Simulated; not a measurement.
# TiTe2 in the CdI2 structure: parallel and opposed starts

Several magnetic starts are tried on TiTe2 in the CdI2 structure.

Main program and level: unnamed code; PBE with U = 2.4 eV on Ti d; plane waves, collinear spin, no spin–orbit coupling.

## 1. Starting point

Symmetry: P-3m1, No. 164, trigonal system. Conventional cell: a = 3.714 Å, b = 3.714 Å, c = 6.221 Å, α = 90.00°, β = 90.00°, γ = 120.00°. Ti has 6 Te at 2.74 Å nearest. Nearest to Te lie 3 Ti at 2.74 Å. CdI2 prototype, lattice guessed from radii. Farther neighbours and most contacts between anions are not listed.

This cell was built for the study (CdI2 prototype, lattice guessed from radii), not taken from an experiment; the compound need not form in this structure.

The cell was relaxed beforehand under PBEsol with U = 3 eV on Ti d, D3(BJ) dispersion, from parallel moments.

## 2. A first run with parallel moments

One run in the crystal's own cell, under PBE with U = 2.4 eV on Ti d, shows which elements keep a moment. Transition or f elements with 0.3 μB or more enter the spin model; moments induced on other atoms do not.

Contents of input.yaml:

```yaml
crystal:
  lattice:
    - [3.7138148823, 0.0, 0.0]
    - [-1.8569074412, 3.216258033, 0.0]
    - [0.0, 0.0, 6.2205517997]
  atoms:
    - { symbol: Ti, position: [0.0, 0.0, 0.0], spin: 1.0 }
    - { symbol: Te, position: [0.33333333, 0.66666667, 0.27366575] }
    - { symbol: Te, position: [0.66666667, 0.33333333, 0.72633425] }
magnetization:
  spin_polarized: true
kpoints:
  mp_grid: { grid: [8, 8, 4] }
hamiltonian:
  xc: pbe
  hubbard: { sites: [{ species: Ti, l: d, u_eff: 2.4 }] }
scf:
  occupations: { method: fermi_dirac, width: 0.05 }
output:
  eigenvalues: true
```

Command:

```console
dft run input.yaml --threads 1 --pin off --max-ram 3072MiB --backend cpu --events-out ev --progress --plain --runs-dir out
```

Numbers of over 12 decimals in the logs are rounded to 6 here.

The log of the run:

```text
Ti: projections on atomic orbitals take those of the free atom [Ne] 3s2 3p6 3d2 4s2, of charge +0.00 (hamiltonian.pseudopotentials.projection_atoms); the dataset's partial waves leave at most 4.1e-7 of an orbital's norm unspanned inside its sphere
Te: projections on atomic orbitals take those of the free atom [Kr] 4d10 5s2 5p4, of charge +0.00 (hamiltonian.pseudopotentials.projection_atoms); the dataset's partial waves leave at most 7.8e-6 of an orbital's norm unspanned inside its sphere
Engine: dft, x86_64-unknown-linux-gnu
Pseudopotentials: kind: paw
Pseudopotential: Ti, paw, valence charge 12, recommended cutoff 420 eV (normal), Ti.paw
Pseudopotential: Te, paw, valence charge 16, recommended cutoff 420 eV (normal), Te.paw
Functional definition: PBE
  parameter kappa = 0.804
  parameter beta = 0.066725
  exchange = pbe_x(kappa = kappa, mu = beta*pi^2/3)
  correlation = pbe_c(beta = beta)
Crystal: 3 atoms, lattice volume = 74.302 Å³
Basis set: ecut = 420 eV, 1449 PW (Γ)
Bands: 27, of which v1, the nominal top of the filled ones, is band 22 counted from 1 (21 counted from 0)
Symmetry: 12 space group operations
Space group: P-3m1 (ITA 164), of the structure as read, at distance tolerance 4.2e-5 Å
Magnetic group: BNS 164.85 (UNI 1315), of the structure as read, at distance tolerance 4.2e-5 Å
k-points: 35 of 256
Non-local potential: Ti, projectors of the file, l = 0: 3, l = 1: 2, l = 2: 3, l = 3: 1
Non-local potential: Te, projectors of the file, l = 0: 2, l = 1: 2, l = 2: 2, l = 3: 2
PAW form: soft (Blöchl's): semilocal exchange-correlation on the pseudo side does not see the compensation charge
PAW one-centre angular grid: Ti, 590 points (default); XC on 64 Gauss nodes
PAW one-centre angular grid: Te, 590 points (default); XC on 64 Gauss nodes
Initial density: superposition of atomic densities (chi_scale 0.1, normalization cell)
Starting moments: Σ|m| = 1 μB on 1 of 3 sites
Initial wavefunctions: pseudopotential atomic-orbital guess
Functional: x = pbe(κ = 0.804, μ = 0.219515), c = pbe(β = 0.066725)
iter 1 solved again at ethr=2.51e-3 eV; its pass at ethr=3.10e-3 eV (dr2=1.11e0 eV) is discarded
SCF iter   1: F=—  HF=-16459.185405 eV  |F-HF|=—  |Δ(HF+E_count)|=         —  Δρ=3.15e-2 (↑3.15e-2 ↓1.61e-2)  dr2=1.11e0  dr2_m=2.33e-1  M=0.297 μB ∫|m|=0.748 μB  β_m=0.30  ethr=2.51e-3  ⟨swp⟩=1.0  Hψ=10864  notcnv=0
preconditioner: auto → Kerker (q_TF=auto, 2.500 Å⁻¹)  [metal: Δε(μ)=0.053 eV  Ē_g=6.901 eV  σ=0.050 eV  W_gap=0.26  n_scr=22 (ndim 8)  ℏωp=17.2 eV  f_vac=0.000  D(μ)=1.28/eV (n_scr^D=2)]
spin=Collinear: Kerker preconditioning applied to the charge; magnetization (m = ρ↑ − ρ↓) channel mixes plain (no charge-response kernel on spin).
[...]
SCF iter  21: F=-16459.227155 eV  HF=-16459.227155 eV  |F-HF|=3.73e-9  |Δ(HF+E_count)|=   2.20e-8  Δρ=1.13e-6 (↑1.13e-6 ↓8.60e-7)  dr2=4.34e-9  dr2_m=9.32e-11  M=0.115 μB ∫|m|=0.220 μB  β_m=1.00  ethr=6.47e-12  ⟨swp⟩=1.1  Hψ=5957  notcnv=0
SCF iter  22: F=-16459.227155 eV  HF=-16459.227155 eV  |F-HF|=7.28e-12  |Δ(HF+E_count)|=  2.22e-10  Δρ=1.44e-7 (↑1.44e-7 ↓1.24e-7)  dr2=2.81e-11  dr2_m=5.42e-12  M=0.115 μB ∫|m|=0.220 μB  ethr=6.47e-12  ⟨swp⟩=1.0  Hψ=4661  notcnv=0
SCF 1 converged in 22 iterations: F = -16459.227155 eV  dr2 = 2.81e-11
[...]
Symmetry: 4 space group operations
k-points: 78 of 256
[...]
Starting moments: Σ|m| = 1 μB on 1 of 3 sites; this step starts from the density that it was given
[...]
spin=Collinear: Kerker preconditioning applied to the charge; magnetization (m = ρ↑ − ρ↓) channel mixes plain (no charge-response kernel on spin).
[...]
SCF 2 converged in 8 iterations: F = -16459.227155 eV  dr2 = 3.19e-11
an SCF from another whole filling of 1 corrected shell (1 electron), with 8 of the crystal's symmetry operations given up (78 k-points in place of 35), reached no lower state that the run goes on to. This is no proof of a minimum. Whole fillings of corrected shells: 1 of 1 tried, 0 with no close
SCF converged after 22 iterations
Magnetization: 0.1153 μB (22.0577 up, 21.9423 down)
Absolute magnetization: 0.2204 μB (∫|ρ↑−ρ↓|, with the PAW one-centre terms)
Spin contamination: 0.0048 ħ² per cell (⟨S²⟩ above its minimum at these occupations)
Per-site moments (μB) at R_I (Å): [(0.131950, 1.129337), (-0.017588, 1.129337), (-0.017588, 1.129337)]
Free energy (F): -16459.227155 eV
Harris-Foulkes:  -16459.227155 eV  (|F-HF|=7.28e-12)
Internal energy: -16459.219325 eV  (E = F + TS)
E sigma→0 (E₀):  -16459.223240 eV
Entropy (-TS):   -0.007830 eV (-2.610 meV/atom)
Fermi energy:    11.804177 eV
--- Per-component energies (eV) ---
  E_band       = -616.807969
  E_kinetic    = 635.915443
  E_local      = -3140.231588  (includes V_loc(G=0)·N_el)
  E_nonlocal   = -612.332365
  E_hartree    = 1881.205245
  E_xc         = -348.061727
  E_vxc        = -332.997429  (∫ρ·V_xc dr)
  E_hubbard    = 2.282635  (on-site DFT+U / exact-exchange correction)
  E_vhub       = 1.158763  (the Hubbard potential's part of the band-sum identity)
  E_paw        = -10372.357881  (= ΣΔE_a)
  E_vpaw       = -930.731192  (= ΣTr[D̂ρ^β])
  E_aug_tail   = -0.000235  (compensation charges beyond the density's cutoff)
  E_ewald      = -4505.638851
  E_smearing   = -0.007830  (= −TS)
  E_closure    = -0.000000  (closes the sum)
  Σ components = -16459.227155   (vs F -16459.227155, Δ=0.00e0)
--- Band table (eV; the first three rows and the last of 70) ---
  k-point 0 ↑: bands = [... 18 lower, 9.8152, 12.0757, 12.0757, 12.1760, 12.6174, 12.8148, 12.8148, 14.5743, ... 1 higher]
  k-point 1 ↑: bands = [... 18 lower, 9.8670, 10.7417, 12.0693, 12.0693, 12.5452, 12.5452, 12.8924, 14.9134, ... 1 higher]
  k-point 2 ↑: bands = [... 18 lower, 9.9236, 9.9236, 12.0707, 12.0707, 12.3118, 12.3118, 12.9544, 15.2231, ... 1 higher]
  k-point 34 ↓: bands = [... 18 lower, 8.2140, 8.2614, 9.7458, 10.0464, 12.6964, 13.1237, 13.2619, 14.3290, ... 1 higher]
Occupation matrices written to <dir>
```

It took 83 s on 1 thread of Intel Xeon 6975P-C (Granite Rapids), shared host; peak memory 1 GiB.

The column dr2 measures how far the density is from self-consistency, as an energy; F and HF (Harris–Foulkes) agree once it is small.

Spin moment in the sphere by atom:

```
atom  spin moment in the sphere (μB)
 Ti1                           0.132
 Te2                          -0.018
 Te3                          -0.018
```

The run ends weakly magnetic; no element reaches 0.3 μB.

## 3. Parallel start

The parallel start is run again with a narrower occupation width, which is kinder to small moments.

input.yaml: that of step 2 with these lines changed.

```diff
@@ -17,3 +17,3 @@
 scf:
-  occupations: { method: fermi_dirac, width: 0.05 }
+  occupations: { method: fermi_dirac, width: 0.04 }
 output:
```

The log of the run:

```text
[...]
Crystal: 3 atoms, lattice volume = 74.302 Å³
Basis set: ecut = 420 eV, 1449 PW (Γ)
Bands: 27, of which v1, the nominal top of the filled ones, is band 22 counted from 1 (21 counted from 0)
Symmetry: 12 space group operations
[...]
k-points: 35 of 256
[...]
Starting moments: Σ|m| = 1 μB on 1 of 3 sites
[...]
SCF iter  21: F=-16459.225797 eV  HF=-16459.225797 eV  |F-HF|=3.02e-9  |Δ(HF+E_count)|=   7.27e-9  Δρ=9.01e-7 (↑7.40e-7 ↓9.01e-7)  dr2=3.32e-9  dr2_m=3.46e-11  M=0.131 μB ∫|m|=0.250 μB  ethr=1.32e-12  ⟨swp⟩=1.1  Hψ=6010  notcnv=0
SCF 1 converged in 21 iterations: F = -16459.225797 eV  dr2 = 3.32e-9
[...]
Symmetry: 4 space group operations
k-points: 78 of 256
[...]
SCF 2 converged in 7 iterations: F = -16459.225797 eV  dr2 = 2.76e-10
[...]
SCF converged after 21 iterations
Magnetization: 0.1313 μB (22.0656 up, 21.9344 down)
Absolute magnetization: 0.2511 μB (∫|ρ↑−ρ↓|, with the PAW one-centre terms)
[...]
Per-site moments (μB) at R_I (Å): [(0.150227, 1.129337), (-0.020049, 1.129337), (-0.020049, 1.129337)]
Free energy (F): -16459.225797 eV
[...]
Internal energy: -16459.221179 eV  (E = F + TS)
E sigma→0 (E₀):  -16459.223488 eV
Entropy (-TS):   -0.004618 eV (-1.539 meV/atom)
Fermi energy:    11.803863 eV
[...]
--- Band table (eV; the first three rows and the last of 70) ---
  k-point 0 ↑: bands = [... 18 lower, 9.8135, 12.0542, 12.0542, 12.1629, 12.6184, 12.8164, 12.8164, 14.5737, ... 1 higher]
  k-point 1 ↑: bands = [... 18 lower, 9.8653, 10.7388, 12.0481, 12.0481, 12.5465, 12.5465, 12.8824, 14.9129, ... 1 higher]
  k-point 2 ↑: bands = [... 18 lower, 9.9217, 9.9217, 12.0493, 12.0493, 12.3134, 12.3134, 12.9426, 15.2226, ... 1 higher]
  k-point 34 ↓: bands = [... 18 lower, 8.2148, 8.2634, 9.7493, 10.0491, 12.7124, 13.1416, 13.2781, 14.3337, ... 1 higher]
Occupation matrices written to <dir>
```

It took 65 s on 1 thread; peak memory 1 GiB.

Spin moment in the sphere by atom:

| atom | spin moment in the sphere (μB) |
| --- | --- |
| Ti1 | 0.150 |
| Te2 | -0.020 |
| Te3 | -0.020 |

The run ends ferromagnetic.

## 4. Compensated q=(0,0,1/2) +− start

Some crystals lose a parallel moment but keep an opposed one, so this pattern is tried.

input.yaml, the sections that differ from step 3:

```yaml
crystal:
  lattice:
    - [3.7138148823, 0.0, 0.0]
    - [-1.8569074412, 3.216258033, 0.0]
    - [0.0, 0.0, 12.4411035994]
  atoms:
    - { symbol: Ti, position: [0.0, 0.0, 0.0], spin: 1.0 }
    - { symbol: Ti, position: [0.0, 0.0, 0.5], spin: -1.0 }
    - { symbol: Te, position: [0.33333333, 0.66666667, 0.136832875] }
    - { symbol: Te, position: [0.33333333, 0.66666667, 0.636832875] }
    - { symbol: Te, position: [0.66666667, 0.33333333, 0.363167125] }
    - { symbol: Te, position: [0.66666667, 0.33333333, 0.863167125] }
kpoints:
  mp_grid: { grid: [8, 8, 2] }
output:
  eigenvalues: true
  write_density: true
  write_potential: true
  elf: true
  volumetric_format: npy
# magnetization, hamiltonian, scf: as in step 3
```

The log of the run:

```text
[...]
Crystal: 6 atoms, lattice volume = 148.604 Å³
Basis set: ecut = 420 eV, 2921 PW (Γ)
Bands: 54, of which v1, the nominal top of the filled ones, is band 44 counted from 1 (43 counted from 0)
Symmetry: 12 space group operations
[...]
k-points: 20 of 128
[...]
Starting moments: Σ|m| = 2 μB on 2 of 6 sites
[...]
k-point 1 ↑: bands = [... 40 lower, 12.0445, 12.0445, 12.4003, 12.4003, 12.5207, 12.5207, 12.5595, 12.5595, ... 6 higher]
  k-point 2 ↑: bands = [... 40 lower, 11.0172, 11.4988, 11.7009, 12.1232, 12.2049, 12.4369, 12.8833, 12.9072, ... 6 higher]
  k-point 19 ↓: bands = [... 40 lower, 9.4039, 9.4196, 9.6856, 9.6863, 12.6457, 12.8543, 13.0079, 13.0403, ... 6 higher]
Occupation matrices written to <dir>
[key lines of the parts left out:]
SCF converged after 22 iterations
Magnetization: 0.0000 μB (44.0000 up, 44.0000 down)
Free energy (F): -32918.453041 eV
Fermi energy:    11.794395 eV
```

The job ended after 13 s (1 thread; peak memory 0.67 GiB).

Spin moment in the sphere by atom:

| atom | spin moment in the sphere (μB) |
| --- | --- |
| Ti1 | 0.163 |
| Ti2 | -0.163 |
| Te3 | -0.020 |
| Te4 | 0.020 |
| Te5 | 0.020 |
| Te6 | -0.020 |

The run ends antiferromagnetic.

## 5. Compensated q=(0,1/2,1/2) +− start

Some crystals lose a parallel moment but keep an opposed one, so this pattern is tried.

This run holds the same structure in another cell (b 3.714 → 7.428 Å, c 12.441 → 7.245 Å, α 90.0 → 59.2°, β 90.0 → 104.9°).

input.yaml, the sections that differ from step 4:

```yaml
crystal:
  lattice:
    - [3.7138148823, 0.0, 0.0]
    - [-3.7138148823, 6.4325160661, 0.0]
    - [-1.8569074412, 3.216258033, 6.2205517997]
  atoms:
    - { symbol: Ti, position: [0.0, 0.0, 0.0], spin: 1.0 }
    - { symbol: Ti, position: [0.0, 0.5, 0.0], spin: -1.0 }
    - { symbol: Te, position: [0.33333333, 0.19650046, 0.27366575] }
    - { symbol: Te, position: [0.33333333, 0.69650046, 0.27366575] }
    - { symbol: Te, position: [0.66666667, 0.80349954, 0.72633425] }
    - { symbol: Te, position: [0.66666667, 0.30349954, 0.72633425] }
kpoints:
  mp_grid: { grid: [10, 5, 10] }
output:
  eigenvalues: true
# magnetization, hamiltonian, scf: as in step 4
```

The log of the run:

```text
[...]
Crystal: 6 atoms, lattice volume = 148.604 Å³
Basis set: ecut = 420 eV, 2897 PW (Γ)
Bands: 54, of which v1, the nominal top of the filled ones, is band 44 counted from 1 (43 counted from 0)
Symmetry: 4 space group operations
[...]
k-points: 141 of 500
[...]
Starting moments: Σ|m| = 2 μB on 2 of 6 sites
[...]
k-point 1 ↑: bands = [... 40 lower, 10.9893, 11.6391, 11.8828, 12.2298, 12.2299, 12.7485, 12.7485, 12.7849, ... 6 higher]
  k-point 2 ↑: bands = [... 40 lower, 10.8063, 11.1732, 11.7446, 12.2251, 12.2251, 12.6143, 12.6143, 12.9254, ... 6 higher]
  k-point 140 ↓: bands = [... 40 lower, 9.3627, 9.4568, 9.8939, 10.1389, 12.5309, 12.7396, 12.8451, 13.2104, ... 6 higher]
Occupation matrices written to <dir>
[key lines of the parts left out:]
SCF converged after 32 iterations
Magnetization: 0.0000 μB (44.0000 up, 44.0000 down)
Free energy (F): -32918.436880 eV
Fermi energy:    11.828378 eV
```

It took 3.4 min on 1 thread; peak memory 2.4 GiB.

No atom keeps a moment above 0.05 μB.

The run ends non-magnetic.

## 6. Summary of results

```
start “parallel +”                   : ferromagnetic, largest moment 0.15 μB, 0.4 meV an atom
start “compensated q=(0,0,1/2) +−”   : antiferromagnetic, largest moment 0.163 μB, 0.0 meV an atom
start “compensated q=(0,1/2,1/2) +−” : non-magnetic, largest moment 0 μB, 3.2 meV an atom
```

In words: TiTe2 in the CdI2 structure kept no moment of 0.3 μB in the first parallel run. Of the further starts the lowest ends antiferromagnetic, with moments up to 0.16 μB. Moments of this size hang on the mesh and the occupation width. Energies are taken at zero occupation width, and those of different cells carry their own mesh errors. The cell was built from a prototype and relaxed; a distortion that needs a larger cell, or another structure that the compound may prefer, is not captured.

[Logs and program files are shortened in this print: banners, set-up blocks, solver, clock and traceback lines can be left out without a mark of their own.]

[Logs are printed without paths, hosts, clocks, repeated set-up lines and the standing remarks that a program may print on its own settings, such as how far it seeks lower states.]

[Hosts, paths, dates, database ids (printed as entryN), source tags and the programs' standing remarks are cut or masked in the printed files.]

[Where a cell is said to come from a database of computed structures, the database is the Materials Project.]
